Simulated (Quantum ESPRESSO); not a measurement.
# Calculated records

```cif
data_ca3si
_symmetry_space_group_name_H-M 'Pm-3m'
_symmetry_Int_Tables_number 221
_cell_length_a 4.6808
_cell_length_b 4.6808
_cell_length_c 4.6808
_cell_angle_alpha 90.000
_cell_angle_beta 90.000
_cell_angle_gamma 90.000
_cell_volume 102.56
loop_
_atom_site_label
_atom_site_type_symbol
_atom_site_symmetry_multiplicity
_atom_site_Wyckoff_symbol
_atom_site_fract_x
_atom_site_fract_y
_atom_site_fract_z
_atom_site_occupancy
Si1 Si 1 a 0.00000 0.00000 0.00000 1
Ca1 Ca 3 c 0.00000 0.50000 0.50000 1
_calc_subject 'Ca3Si (Pm-3m): zone-centre phonons'
_calc_method 'DFT LDA, scalar-relativistic, plane waves, PseudoDojo norm-conserving pseudopotentials'
_calc_program 'Quantum ESPRESSO 7.5'
_calc_settings_of_one_run 'cutoff 72 Ry, 6×6×6 k-mesh, Marzari-Vanderbilt occupations, smearing width 0.02 Ry, response threshold 1.00e-18, q point (0, 0, 0)'
_calc_notes 'The structure was built from a prototype and need not be the compound’s stable phase. These are harmonic frequencies at zero temperature: anharmonic shifts and linewidths and thermal expansion are left out. In a metal the frequencies hang on the k mesh and the smearing, most of all near Kohn anomalies.'
_calc_space_group_after_relaxation 'Pm-3m'
_calc_volume_per_atom '25.6 Å³'
_calc_highest_optical_zone_centre_mode_no_lo_to_term '249.7 cm⁻¹'
_calc_lowest_optical_zone_centre_mode '102.7 cm⁻¹'
_calc_imaginary_optical_modes_at_the_zone_centre_no_q_mesh_in_this_session 'none'
```

Wall times in the study that this comes from, which may hold more runs than are used here (LDA, Ca3Si, 4 atoms), on shared hosts:

| program | run | k-mesh | cutoff | hardware | runs | wall time |
| --- | --- | --- | --- | --- | --- | --- |
| Quantum ESPRESSO's pw.x | SCF | 4×4×4 | 72 Ry | 4 MPI ranks of Arm Neoverse V1 | 1 | 12 s |
| Quantum ESPRESSO's pw.x | cell relaxation | 6×6×6 | 86 Ry | 4 MPI ranks of Arm Neoverse V1 | 1 | 3.9 min |
| Quantum ESPRESSO's pw.x | SCF | 6×6×6 | 72 Ry | 4 MPI ranks of Arm Neoverse V1 | 1 | 19 s |
| Quantum ESPRESSO's ph.x | phonons by linear response | 6×6×6 | 72 Ry | 4 MPI ranks of Arm Neoverse V1 | 1 | 6.9 min |
| Quantum ESPRESSO's dynmat.x | zone-centre modes, IR and Raman | 6×6×6 | 72 Ry | 1 thread of Arm Neoverse V1 | 2 | 0.44 to 0.45 s each |
| Quantum ESPRESSO's dynmat.x | zone-centre modes, IR and Raman (altered settings) | 6×6×6 | 72 Ry | 1 thread of Arm Neoverse V1 | 1 | 0.44 s |

Each time is that of one step. Some steps read the files of earlier runs, which need not all be listed here.

[Host names and launcher messages were left out of these logs when they were recorded.]

[Logs are printed without paths, hosts, clocks, repeated set-up lines and the standing remarks that a program may print on its own settings, such as how far it seeks lower states.]

[Hosts, paths, dates, database ids (printed as entryN), source tags and the programs' standing remarks are cut or masked in the printed files.]
